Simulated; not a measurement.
**Photoemission of C(111) with OH**

What would XPS and angle-resolved spectra of C(111) with OH look like?

Calculated with an electronic-structure code; DFT, PBE, plane-wave PAW, scalar-relativistic; PAW set soft_1.

This is a report of a sequence of runs, with most program output left out.

## 1. Starting point

The cell holds 36 atoms: 8 H, 4 O and 24 C. Its edges and angles: a = 5.044 Å, b = 5.044 Å, c = 21.514 Å, α = 90.0°, β = 90.0°, γ = 60.0°. It derives from C. How the cell was made: terminated face; group: OH; share of top atoms: 1; rest: H; oxygen in back bonds: 0; lower face: H. Regions: ad, 8 atoms (4 O and 4 H); L1, 4 atoms (4 C); L2, 4 atoms (4 C); L3, 4 atoms (4 C); mid, 4 atoms (4 C); rest, 12 atoms (8 C and 4 H). Vacuum lies along c.

## 2. Relaxation

Levels and vacuum steps follow bond lengths, so the atoms are relaxed first. 12 atoms are held to stand for the bulk. A dipole correction cancels the field between unlike faces.

input.yaml

```yaml
crystal:
  lattice:
    - [5.044499777, 0.0, 0.0]
    - [2.5222498885, 4.3686649563, 0.0]
    - [0.0, 0.0, 21.5136689229]
  atoms:
    - { symbol: H, position: [0.174447426, 0.0, 0.674625466] }
    - { symbol: H, position: [0.674447426, 0.0, 0.674625466] }
    - { symbol: H, position: [0.174447426, 0.5, 0.674625466] }
    - { symbol: H, position: [0.674447426, 0.5, 0.674625466] }
    - { symbol: O, position: [0.0, 0.0, 0.656032636] }
    - { symbol: O, position: [0.5, 0.0, 0.656032636] }
    - { symbol: O, position: [0.0, 0.5, 0.656032636] }
    - { symbol: O, position: [0.5, 0.5, 0.656032636] }
[... 24 atom lines left out ...]
    - { symbol: H, position: [0.0, 0.0, 0.325374534] }
    - { symbol: H, position: [0.5, 0.0, 0.325374534] }
    - { symbol: H, position: [0.0, 0.5, 0.325374534] }
    - { symbol: H, position: [0.5, 0.5, 0.325374534] }
kpoints:
  mp_grid: { grid: [6, 6, 1] }
scf:
  occupations: { method: fermi_dirac, width: 0.02 }
  n_extra_bands: 25
hamiltonian:
  xc: pbe
  pseudopotentials: { kind: paw, paw: { folder: soft_1 } }
output:
  forces: true
  write_potential: true
  volumetric_format: []
efield:
  axis: 3
  dipole_correction: true
relax:
  f_tol: 0.03
  max_steps: 70
  constraints: [{ sites: [24, 25, 26, 27, 28, 29, 30, 31, 32, 33, 34, 35] }]
```

Run with:

```
$ dft run input.yaml --threads 4 --pin off --max-ram 11264MiB --backend cpu --events-out ev --progress --plain --runs-dir out
```

Wall time 4.4 min (4 threads of Intel Xeon at 2.50GHz (Skylake/Cascade Lake), shared host); peak memory 1.5 GiB.

The steps of the relaxation:

```tsv
step	energy less that of the first step (eV)	largest force component (eV/Å)
1	0.0000	1.8468
2	-0.2458	0.8936
3	-0.3683	0.1378
4	-0.3882	0.2118
5	-0.4295	0.4340
6	-0.4865	0.2963
7	-0.4937	0.0072
8	-0.4937	0.0071
```

Forces are held to the 4 operations that the run works with; a distortion that breaks them can't arise in this run.

The atoms that moved most (Å):

```tsv
atom	dx	dy	dz	length
H4	-0.129	0.418	-0.032	0.439
H2	-0.129	0.418	-0.032	0.439
H1	-0.129	0.418	-0.032	0.439
H3	-0.129	0.418	-0.032	0.439
O6	-0.067	-0.041	0.054	0.095
O5	-0.067	-0.041	0.054	0.095
O7	-0.067	-0.041	0.054	0.095
O8	-0.067	-0.041	0.054	0.095
```

Numbers from this step:

```yaml
free_energy: -8413.8281 eV
fermi_energy: 3.398 eV
symmetry_operations: 4
gap_on_the_k_mesh: 1.820 eV
ionisation_potential_upper_face: 4.348 eV
upper_vacuum_level_less_the_lowest_empty_level_kohn_sham_affinity: 2.528 eV
ionisation_potential_lower_face: 2.628 eV
```

The relaxation ends 14 meV an atom lower, with a largest force component of 0.0071 eV/Å on the free atoms.

## 3. Layer-resolved bands, DOS and potential

The main run: bands along the zone's path, each state's share in the top and middle regions, the DOS and the planar potential. The cell holds 4 small cells, so the bands are unfolded.

input.yaml

```yaml
crystal:
  lattice:
    - [5.044499777, 0.0, 0.0]
    - [2.5222498885, 4.3686649563, 0.0]
    - [0.0, 0.0, 21.5136689229]
  atoms:
    - { symbol: H, position: [0.1009790047, 0.0956270428, 0.6731291392] }
    - { symbol: H, position: [0.6009790047, 0.0956270428, 0.6731291392] }
    - { symbol: H, position: [0.1009790047, 0.5956270428, 0.6731291392] }
    - { symbol: H, position: [0.6009790047, 0.5956270428, 0.6731291392] }
    - { symbol: O, position: [-0.0085492164, -0.0093482697, 0.6585435991] }
    - { symbol: O, position: [0.4914507836, -0.0093482697, 0.6585435991] }
    - { symbol: O, position: [-0.0085492164, 0.4906517303, 0.6585435991] }
    - { symbol: O, position: [0.4914507836, 0.4906517303, 0.6585435991] }
[... 24 atom lines left out ...]
    - { symbol: H, position: [0.0, 0.0, 0.325374534] }
    - { symbol: H, position: [0.5, 0.0, 0.325374534] }
    - { symbol: H, position: [0.0, 0.5, 0.325374534] }
    - { symbol: H, position: [0.5, 0.5, 0.325374534] }
kpoints:
  mp_grid: { grid: [6, 6, 1] }
scf:
  occupations: { method: fermi_dirac, width: 0.02 }
  n_extra_bands: 25
hamiltonian:
  xc: pbe
  pseudopotentials: { kind: paw, paw: { folder: soft_1 } }
output:
  forces: true
  write_potential: true
  volumetric_format: []
  dos:
    projected:
      site_lists:
        adsorbate: [4, 0, 5, 1, 6, 2, 7, 3]
        layer_1: [8, 9, 10, 11]
        layer_2: [12, 13, 14, 15]
        layer_3: [16, 17, 18, 19]
        middle: [20, 21, 22, 23]
        other_layers: [24, 25, 26, 27, 28, 29, 30, 31, 32, 33, 34, 35]
    de: 0.05
    e_range: [-30, 12]
    method: { smearing: { sigma: 0.12, scheme: gaussian } }
  eigenstates:
    kpoints:
      - [0.33333333, -0.33333333, 0.0]
      - [0.25, -0.375, 0.0]
      - [0.16666667, -0.41666667, 0.0]
      - [0.08333333, -0.45833333, 0.0]
      - [0.0, 0.5, 0.0]
      - [-0.08333333, 0.45833333, 0.0]
      # [... 29 more points ...]
      - [0.25, 0.5, 0.0]
      - [0.29166667, -0.41666667, 0.0]
    e_range: [-8.0, 6.0]
    unfold:
      supercell_matrix: [[2, 0, 0], [0, 2, 0], [0, 0, 1]]
      layers:
        axis: 3
        edges: [0.139446, 0.428966, 0.429066, 0.571184, 0.571284, 0.859055]
efield:
  axis: 3
  dipole_correction: true
```

It took 2.8 min on 4 threads; peak memory 2.1 GiB; 9.7 min of CPU time.

Numbers from this step:

```
Fermi energy                                   : 3.399 eV
zero of energy                                 : valence-band maximum
share of occupied states in no projected shell : 0.004 of the occupied states in the window
```

A(k,E), total over k along the path and E. Zero: valence-band maximum.

Values in eV⁻¹, 12 rows by 16 columns, each cell a mean:
```
0.08 0.54 0.72 0.93 1.50 1.68 2.00 1.87 1.28 1.70 1.15 1.59 1.69 1.35 0.62 0.08
0.01 0.02 0.23 0.65 0.91 1.65 1.00 1.27 1.76 0.99 1.23 0.90 0.72 0.09 0.02 0.01
0.01 0.01 0.02 0.32 0.72 0.31 0.99 0.70 0.34 0.81 0.17 0.04 0.03 0.02 0.01 0.01
0.01 0.01 0.01 0.02 0.23 0.88 0.92 0.91 0.71 0.06 0.02 0.02 0.01 0.01 0.01 0.01
0.01 0.01 0.01 0.02 0.03 0.07 0.12 0.10 0.05 0.02 0.02 0.01 0.01 0.01 0.01 0.01
0.01 0.01 0.01 0.03 0.11 0.75 0.99 0.91 0.23 0.04 0.02 0.02 0.01 0.01 0.01 0.01
0.01 0.01 0.05 0.55 0.84 0.85 1.76 1.41 1.02 0.70 0.11 0.04 0.03 0.02 0.01 0.01
0.03 0.21 0.85 0.40 0.80 1.89 1.74 1.71 1.54 0.71 0.85 0.87 0.85 0.46 0.03 0.02
0.83 0.72 0.26 1.02 1.66 2.44 2.91 2.82 2.07 1.82 1.11 0.21 0.13 0.52 0.87 0.76
0.15 0.40 0.90 1.09 1.83 1.57 1.00 1.43 1.99 1.38 1.38 1.73 1.76 1.12 0.19 0.23
1.29 1.49 1.21 1.96 1.81 0.94 0.08 0.16 1.25 1.68 1.52 1.60 1.15 1.45 2.08 1.41
2.20 1.23 1.85 1.46 1.32 0.84 0.83 0.83 1.08 1.50 1.66 2.01 2.34 1.64 1.03 2.10
```
Columns: k along the path (Å⁻¹) from 0 to 3.93; rows upwards: E (eV) from -6.79 to 5.63.

A(k,E), top over k along the path and E. Zero: valence-band maximum.

Ten even steps from '0' (0.00 eV⁻¹) to '9' (1.25 eV⁻¹), each cell a mean:
```
000000562455445326522343221000
000000046112432243121112200000
000000003841002773211221000000
000000000059998300000000000000
000000000000000000000000000000
000000000000000000000000000000
000000000000000000000000000000
000000000000000000000000000000
000000000000000000000000000000
000000000002420000000000000000
000000000487568300000000000000
000000038613554671000000000000
000001871043323338610000000000
000058200344234441489753100000
002850014533542444101257971000
278100234457876334320000039611
830012153453235434333100000499
000121534448998633431233310000
013236345372003664465200123211
776532454500000354446765557777
453233533100000024444479974454
532344322444444442345777553135
```
Columns: k along the path (Å⁻¹) from 0 to 3.93; rows upwards: E (eV) from -6.79 to 5.63.

A(k,E), middle over k along the path and E. Zero: valence-band maximum.

Values in eV⁻¹, 12 rows by 16 columns, each cell a mean:
```
0.03 0.14 0.09 0.12 0.23 0.36 0.40 0.37 0.31 0.25 0.28 0.43 0.60 0.59 0.23 0.03
0.01 0.01 0.02 0.03 0.06 0.10 0.09 0.10 0.16 0.32 0.39 0.46 0.42 0.04 0.01 0.01
0.00 0.00 0.00 0.01 0.03 0.02 0.05 0.04 0.02 0.05 0.03 0.02 0.01 0.01 0.00 0.00
0.00 0.00 0.00 0.00 0.01 0.04 0.05 0.05 0.03 0.01 0.01 0.01 0.01 0.00 0.00 0.00
0.00 0.00 0.00 0.00 0.01 0.01 0.02 0.02 0.01 0.01 0.00 0.00 0.00 0.00 0.00 0.00
0.00 0.00 0.00 0.01 0.02 0.15 0.25 0.21 0.05 0.01 0.01 0.00 0.00 0.00 0.00 0.00
0.00 0.00 0.01 0.07 0.12 0.30 0.64 0.52 0.25 0.13 0.02 0.01 0.01 0.00 0.00 0.00
0.01 0.03 0.10 0.06 0.33 0.60 0.51 0.51 0.50 0.22 0.15 0.13 0.13 0.07 0.01 0.00
0.11 0.09 0.09 0.44 0.59 0.97 1.37 1.27 0.83 0.67 0.47 0.08 0.04 0.08 0.13 0.11
0.03 0.15 0.37 0.35 0.66 0.64 0.18 0.41 0.75 0.45 0.45 0.76 0.78 0.51 0.06 0.04
0.37 0.47 0.37 0.69 0.65 0.34 0.02 0.05 0.44 0.67 0.47 0.36 0.25 0.43 0.67 0.39
0.78 0.43 0.66 0.51 0.62 0.23 0.24 0.23 0.39 0.50 0.63 0.75 0.78 0.38 0.31 0.75
```
Columns: k along the path (Å⁻¹) from 0 to 3.93; rows upwards: E (eV) from -6.79 to 5.63.

A(k,E), bottom over k along the path and E. Zero: valence-band maximum.

Values in eV⁻¹, 12 rows by 16 columns, each cell a mean:
```
0.04 0.35 0.60 0.16 0.27 0.40 0.46 0.44 0.28 0.37 0.51 0.83 0.72 0.52 0.31 0.04
0.01 0.01 0.21 0.58 0.17 0.24 0.10 0.15 0.29 0.25 0.63 0.27 0.13 0.03 0.01 0.01
0.00 0.00 0.01 0.28 0.63 0.10 0.22 0.17 0.24 0.71 0.13 0.01 0.01 0.00 0.00 0.00
0.00 0.00 0.00 0.01 0.19 0.75 0.75 0.76 0.61 0.04 0.01 0.01 0.00 0.00 0.00 0.00
0.00 0.00 0.00 0.01 0.01 0.03 0.06 0.04 0.02 0.01 0.01 0.00 0.00 0.00 0.00 0.00
0.00 0.00 0.00 0.01 0.01 0.03 0.06 0.05 0.02 0.01 0.00 0.00 0.00 0.00 0.00 0.00
0.00 0.00 0.00 0.01 0.02 0.18 0.61 0.39 0.08 0.02 0.01 0.00 0.00 0.00 0.00 0.00
0.00 0.01 0.03 0.03 0.25 0.74 0.76 0.79 0.51 0.14 0.03 0.02 0.02 0.01 0.00 0.00
0.01 0.02 0.07 0.31 0.52 0.83 0.73 0.83 0.77 0.63 0.38 0.06 0.03 0.02 0.02 0.01
0.02 0.13 0.28 0.27 0.63 0.34 0.06 0.14 0.53 0.41 0.47 0.66 0.69 0.40 0.04 0.02
0.32 0.42 0.30 0.70 0.54 0.13 0.02 0.02 0.27 0.41 0.38 0.46 0.37 0.41 0.56 0.37
0.83 0.38 0.68 0.49 0.36 0.25 0.27 0.27 0.29 0.54 0.43 0.47 0.54 0.54 0.38 0.79
```
Columns: k along the path (Å⁻¹) from 0 to 3.93; rows upwards: E (eV) from -6.79 to 5.63.

Peaks of A(k,E) at the labelled points: for each region the eleven nearest the zero at most, each over 6 % of that point's highest, less those above the energy where the solved bands run out; weight and spread sum the levels within three half widths or 0.3 eV, so near peaks share levels. Peaks of the spectral function, the first 40 of 101 rows:

```tsv
point	weight on	E (eV)	A (1/eV)	weight near the peak	rms spread of levels (eV)
K	total	-6.47	4.496	2	0.117
K	total	-6.25	4.603	2	0.117
K	total	-5.89	4.334	1	0
K	total	-5.33	4.071	1	0
K	total	-3.59	3.939	1	0
K	top	-6.47	1.657	0.6	0.111
K	top	-6.25	1.048	0.6	0.111
K	top	-5.89	0.598	0.119	0
K	top	-5.33	2.464	0.619	0
K	top	-3.59	3.343	0.851	-
K	middle	-6.47	1.797	0.782	0.117
K	middle	-6.25	1.723	0.782	0.117
K	middle	-5.89	1.224	0.276	0
K	middle	-5.33	1.091	0.267	0
K	middle	-3.59	0.549	0.138	-
K	bottom	-6.47	1.041	0.617	0.11
K	bottom	-6.25	1.83	0.617	0.11
K	bottom	-5.89	2.511	0.605	0
K	bottom	-5.35	0.514	0.114	0
Γ	total	-3.25	4.45	2	0.147
Γ	total	-2.95	5.519	2	0.068
Γ	total	-2.85	5.559	3	0.164
Γ	total	-2.57	4.603	2	0.13
Γ	total	-1.73	4.318	1	0
Γ	total	-1.39	4.329	1	0
Γ	total	-0.81	4.118	1	0
Γ	total	-0.01	4.01	1	0
Γ	total	1.81	3.966	1	0
Γ	total	3.43	4.499	2	0.109
Γ	total	3.65	4.493	2	0.109
Γ	top	-4.15	3.404	0.851	0
Γ	top	-3.27	2.06	0.494	0
Γ	top	-2.97	0.991	0.801	0.18
Γ	top	-2.85	0.95	0.607	0.172
Γ	top	-2.57	1.322	0.448	0.122
Γ	top	-1.73	1.174	0.277	0
Γ	top	-1.39	0.623	0.128	0
Γ	top	-0.81	1.646	0.404	0
Γ	top	-0.01	2.89	0.731	0
Γ	top	3.65	3.093	0.802	0.043
```

The DOS has structure finer than the step of the table below, so its rows give means over 2 eV, whole bins alone (the curve runs from -25.2 to 6.88 eV). Peaks (eV: height): total -11.1: 14.5, -9.1: 14.9, -5.3: 17.4, 6.5: 16.8; C 2p -7.9: 9.13, -6.8: 10.3, -5.9: 10.2, -5.3: 11.9; O 2p -9.1: 3.36, -5.3: 3.75, -2.6: 3.27, -2.2: 3.65; C 2s -16.5: 3.56, -15.3: 4.64, -14.5: 3.67, -11.1: 4.05; H 1s -9.2: 1.22, 3.9: 1.19, 4.7: 1.16, 6.5: 1.28.

The DOS by E, zero at the valence-band maximum; means over each step; values in states/eV/cell:

```tsv
E (eV)	total	C 2p	O 2p	C 2s	H 1s	O 2s
-24	0.385	0.0424	0.0131	0.0958	0.0604	0.170
-22	3.31	0.434	0.115	0.594	0.324	1.82
-20	2.11	0.574	0.0207	1.05	0.0678	0.389
-18	2.60	0.983	0.0136	1.42	0.0654	0.0910
-16	4.64	1.76	0.0574	2.54	0.114	0.141
-14	3.27	1.51	0.0899	1.47	0.114	0.0728
-12	6.35	3.75	0.439	1.76	0.270	0.0825
-10	5.80	3.28	1.14	0.858	0.442	0.0357
-8	8.22	5.94	1.03	0.688	0.426	0.0965
-6	12.3	8.69	2.16	0.530	0.649	0.206
-4	9.51	6.84	1.94	0.240	0.330	0.106
-2	4.91	2.37	2.32	0.0819	0.0691	0.0353
0	0.619	0.228	0.380	0.00478	0.00113	0.00143
2	0.721	0.0903	0.00107	0.0389	0.160	5.9e-4
4	4.32	1.05	0.0733	0.585	0.541	0.0963
```

Sums over each group's atoms; a table of it gives point samples, which can step over narrow peaks. Table of DOS of the group by E, zero at the valence-band maximum; 7 of 14 lines; values in states/eV:

```tsv
E (eV)	other layers: C 2p	adsorbate: O 2p	layer 2: C 2p	middle: C 2p	layer 3: C 2p	layer 1: C 2p	other layers: H 1s
-24	0	0	0	0	0	0	0
-22	5.2e-4	0.0989	0.108	0.00483	0.0115	0.230	8.2e-6
-20	0.136	0.00138	0.0511	0.0933	0.0935	0.0538	0.0148
-18	0.390	0.00901	0.130	0.321	0.298	0.178	0.0383
-16	0.266	0.0437	0.122	0.0993	0.155	0.167	0.0466
-14	0.693	0.102	0.426	0.198	0.388	0.158	0.114
-12	1.57	0.469	0.956	1.24	0.809	0.649	0.197
-10	0.443	0.583	0.384	0.289	0.285	0.517	0.0894
-8	3.14	1.58	1.01	1.33	1.25	1.06	0.436
-6	3.17	1.67	1.74	1.35	1.54	1.65	0.389
-4	2.92	1.30	0.936	1.50	1.46	0.684	0.244
-2	0.806	2.18	0.561	0.367	0.429	0.315	0.0149
0	0.00847	0.200	0.0872	0.0236	0.00735	0.0338	1.3e-5
2	0.0916	0.00315	0.0108	0.0331	7.9e-4	0.00220	0.230
4	0.377	0.0355	0.0490	0.0910	0.111	0.135	0.517
6	1.32	0.244	0.402	0.654	0.629	0.792	0.179
```

Simulated valence spectra by photon energy, shown to 13 eV, since a deeper line would dwarf them at some energies; the 100 % can be that line's tail at the edge; this run's widths, added to any smearing of the DOS itself: Gaussian 0.6 eV, Lorentzian 0.1 eV plus 0.05 an eV of depth. Intensity against binding energy, zero at the valence-band maximum; values in % of the maximum within 13 eV:

```tsv
binding energy (eV)	21.2 eV	60 eV	250 eV	1486.7 eV	9251.7 eV
-1.0	1.43	1.72	1.73	1.89	1.60
-0.5	2.52	3.18	2.92	2.46	1.85
0.0	9.12	12.4	10.2	5.35	2.63
0.5	20.9	29.7	23.9	11.0	4.42
1.0	36.1	51.9	41.8	19.4	7.74
1.5	51.9	74.9	60.6	28.8	12.0
2.0	63.2	88.4	72.9	38.1	18.2
2.5	71.3	94.7	79.5	45.2	23.9
3.0	74.2	85.6	74.5	48.5	29.2
3.5	72.0	74.7	66.8	47.9	30.9
4.0	74.5	69.3	65.3	54.8	39.2
4.5	84.2	79.9	77.7	71.2	53.7
5.0	93.8	93.7	92.8	90.2	70.4
5.5	99.5	98.2	98.5	99.4	79.1
6.0	92.5	81.0	82.2	86.6	71.0
6.5	87.5	70.2	72.5	81.3	69.0
7.0	79.6	60.9	64.7	77.7	68.0
7.5	66.9	51.5	56.2	72.1	64.8
8.0	61.7	48.2	52.3	68.0	61.8
8.5	58.4	46.9	49.0	61.3	55.8
9.0	69.5	63.3	62.5	71.1	62.9
9.5	62.1	58.6	57.8	67.0	60.1
10.0	41.1	37.6	39.7	54.7	52.8
10.5	29.6	27.5	33.1	57.7	59.4
11.0	23.9	26.7	37.4	77.8	82.6
11.5	-	25.8	40.2	90.9	97.3
12.0	-	22.3	38.4	92.6	99.6
12.5	-	17.6	32.5	81.3	87.6
```

Maxima picked by a test of local sharpness, so broad peaks and shoulders can be missing; peaks within 0.45 eV of a curve's cut are left out. Valence peaks, by row:

```tsv
photon energy (eV)	binding energy (eV)	height (% of the maximum within 13 eV)	main shell	its share (%)
21.2	9.14	71.23	C 2p	44.35
21.2	5.39	100	C 2p	49.06
21.2	3.04	74.26	O 2p	58.19
60	21.34	36.26	O 2s	80.29
60	11.19	27.06	O 2p	71.57
60	9.19	66.3	O 2p	85.34
60	5.34	100	O 2p	86.46
60	2.39	95.13	O 2p	95.25
250	21.34	147.7	O 2s	91.12
250	15.59	35.06	C 2s	53.99
250	11.39	40.35	C 2s	36.91
250	9.19	65.03	O 2p	66.92
250	5.34	100	O 2p	66.49
250	2.44	79.57	O 2p	87.45
1487	21.29	393.4	O 2s	90.92
1487	16.39	116.4	C 2s	67.61
1487	15.59	116.8	C 2s	70.87
1487	11.89	93.08	C 2s	70.44
1487	9.19	73.1	C 2s	52.66
1487	5.39	100	O 2s	54.63
1487	3.09	48.66	O 2p	41.44
9252	21.29	397	O 2s	90.37
9252	16.39	131.3	C 2s	72.2
9252	15.59	132	C 2s	75.32
9252	11.89	100	C 2s	77.72
9252	9.19	64.51	C 2s	70.54
9252	6.69	69.32	O 2s	51.93
9252	5.44	79.4	O 2s	68.78
```

From the valence-band maximum. Table of planar mean, electrostatic potential by z:

```tsv
z (Å)	planar mean, electrostatic potential (eV)
0.0	3.48
0.5	3.08
1.0	2.68
1.5	2.63
2.0	2.63
2.5	2.63
3.0	2.63
3.5	2.63
4.0	2.63
4.5	2.62
5.0	2.61
5.5	2.56
6.0	2.35
6.5	1.34
7.0	-1.87
7.5	-2.64
8.0	-14.7
8.5	-19.2
9.0	-8.53
9.5	-2.81
10.0	-13.6
10.5	-19.8
11.0	-10.1
11.5	-2.16
12.0	-12.0
12.5	-19.9
13.0	-11.8
13.5	-2.21
14.0	-7.95
14.5	-8.03
15.0	2.51
15.5	4.09
16.0	4.31
16.5	4.34
17.0	4.35
17.5	4.35
18.0	4.35
18.5	4.35
19.0	4.35
19.5	4.35
20.0	4.35
20.5	4.29
21.0	3.89
```

The intensity has structure finer than the step of the table below, so its rows give means over 1 eV, whole bins alone (the curve runs from -25.2 to 1.38 eV). Peaks (eV: height): O K -9.2: 62.8, -5.3: 95.6, -2.4: 99.9; O K, E along x -9.2: 62.8, -5.1: 111, -2.4: 109; O K, E along y -2.2: 176; O K, E along z -9.2: 96.0, -5.6: 101; C K -6.0: 100.0.

Shapes are the site's partial DOS without matrix elements, which overweights lines from ligand s bands. Table of intensity by emission energy less the core level's binding energy, zero at the valence-band maximum; means over each step; 7 of 8 lines; values in % of the unpolarised maximum:

```tsv
emission energy less the core level's binding energy (eV)	O K	O K, E along x	O K, E along y	O K, E along z	C K	C K, E along x	C K, E along y
-24	0.916	0.793	0.422	1.53	1.34	0.974	0.974
-23	2.07	1.82	0.925	3.46	2.85	1.94	1.94
-22	3.28	3.17	1.51	5.17	4.80	3.23	3.21
-21	3.25	3.28	1.42	5.04	6.46	4.62	4.53
-20	1.50	1.50	0.695	2.31	7.03	6.32	6.28
-19	1.09	1.01	0.519	1.74	9.77	9.16	9.14
-18	1.26	1.06	0.556	2.16	12.5	12.6	12.5
-17	1.94	1.40	0.730	3.70	16.0	16.4	16.3
-16	2.73	1.98	1.05	5.16	18.7	19.8	19.6
-15	3.46	2.72	1.44	6.21	19.1	21.1	20.7
-14	4.92	4.30	2.16	8.29	20.1	23.5	22.6
-13	8.37	7.93	3.92	13.3	27.4	31.9	31.0
-12	15.7	13.1	6.47	27.5	40.6	40.4	40.6
-11	21.8	21.1	10.5	33.7	38.2	36.2	36.8
-10	36.1	39.5	19.2	49.7	38.1	37.7	38.5
-9	55.2	55.3	27.3	83.0	59.6	55.4	56.8
-8	42.9	47.5	27.2	53.9	70.6	68.4	69.2
-7	54.0	52.4	36.5	73.0	91.9	88.5	87.2
-6	76.0	75.2	58.7	94.2	99.1	99.4	99.7
-5	88.5	108	85.6	72.4	94.0	96.2	96.8
-4	70.6	85.1	94.4	32.3	82.7	82.5	83.8
-3	87.4	95.3	141	26.0	58.1	57.5	55.3
-2	92.2	93.5	171	11.9	29.6	38.1	35.2
-1	55.1	47.4	114	3.80	12.8	16.8	17.7
0	15.0	12.1	31.5	1.39	4.01	4.05	6.41
```

Sums over each group's atoms; left-over states aren't shared out by site. Site centres, by row:

```tsv
group	element	shell	occupied states	centre of occupied part (eV)	centre up to the window's top (eV)
adsorbate	O	2s	6.496	-18.55	-16.68
adsorbate	O	2p	19.44	-5.694	-5.229
adsorbate	H	1s	2.458	-13.58	-9.352
layer 1	C	2s	3.719	-15	-11.93
layer 1	C	2p	11.42	-9.237	-6.553
layer 2	C	2s	3.79	-13.99	-11.78
layer 2	C	2p	12.27	-7.924	-6.416
layer 3	C	2s	3.758	-14.27	-11.01
layer 3	C	2p	12.18	-8.144	-6.269
middle	C	2s	3.759	-14.24	-11.02
middle	C	2p	12.19	-8.124	-6.301
other layers	C	2s	7.64	-14.14	-10.53
other layers	C	2p	24.73	-7.827	-5.983
other layers	H	1s	3.409	-8.233	-3.423
```

[end of part 1 of 2]

[Logs are printed without paths, hosts, clocks, repeated set-up lines and the standing remarks that a program may print on its own settings, such as how far it seeks lower states.]

[Hosts, paths, dates, database ids (printed as entryN), source tags and the programs' standing remarks are cut or masked in the printed files.]

[Maps of the electrostatic potential energy from the program leave out the sawtooth potential of an applied field or a dipole correction, so their vacuum need not be flat; work functions include it.]
